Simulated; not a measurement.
# BAs monolayer: energy less the reference against strain, fitted and tested on a withheld row

System: BAs monolayer, 1 B and 1 As in the cell. From the study “BAs monolayer: modes against uniaxial strain along a, the zigzag direction, with the width clamped”.

Method: DFT PBE, scalar-relativistic, plane waves, PAW; PAW set soft_1. Settings shared by all rows: cutoff 420 eV, 9×9×1 k-mesh. The width is clamped, so the contraction across the strain that a free sheet shows is left out. The starting cell was built on a prototype and not taken from a measurement. Only the zone centre was solved, so an instability at another wavevector cannot show here.

Energies are extrapolated to zero smearing, and E0 is that at rest; the cell is clamped and the atoms are relaxed.

Results; the value marked ? is withheld:

| strain (%) | energy less the reference (meV/atom) |
| --- | --- |
| -3 | 18.46 |
| -2 | 8.06 |
| -1 | 1.98 |
| 0 | 0.00 |
| 1 | 1.91 |
| 2 | 7.48 |
| 3 | 16.51 |
| 4 | 28.80 |
| 5 | ? |

Choose a law, fit it, and give the withheld energy less the reference (strain = 5 %).

**Law.** Counted from rest, the energy starts with the square of the strain, and a cubic term holds the first anharmonic part. In symbols, E = c2 x² + c3 x³, x in %, with energy less the reference in meV/atom.

**Fit.** Least squares on 7 rows gives c2 = 1.9432 and c3 = -0.035893.

| strain (%) | computed | fit | computed − fit |
| --- | --- | --- | --- |
| -3 | 18.46 | 18.458 | 0.002 |
| -2 | 8.06 | 8.060 | 0.000 |
| -1 | 1.98 | 1.979 | 0.001 |
| 1 | 1.91 | 1.907 | 0.003 |
| 2 | 7.48 | 7.486 | -0.006 |
| 3 | 16.51 | 16.520 | -0.010 |
| 4 | 28.80 | 28.794 | 0.006 |

The cubic term is negative, so stretching costs less than compression of the same size.

**Prediction.** At strain = 5 % the law predicts 44.093 meV/atom. The computed value is 44.12 meV/atom, 0.027 above the prediction. The row lies beyond the fitted rows, so this is an extrapolation. The miss is 5.3 times the rms residual of the fit, 0.005.

Measured cost of this study's runs, whether or not they are used above (PBE, BAs, 2 atoms, k-mesh 9×9×1, cutoff 420 eV), all on 4 threads of Arm Neoverse V2, shared host:

| run | runs | wall time |
| --- | --- | --- |
| cell relaxation | 2 | 2.3 to 4.1 s each |
| DFPT phonons | 9 | 8.2 to 12 s each |
| relaxation of atoms | 8 | 6.2 to 7.3 s each |

[Hosts, paths, dates, database ids (printed as entryN), source tags and the programs' standing remarks are cut or masked in the printed files.]
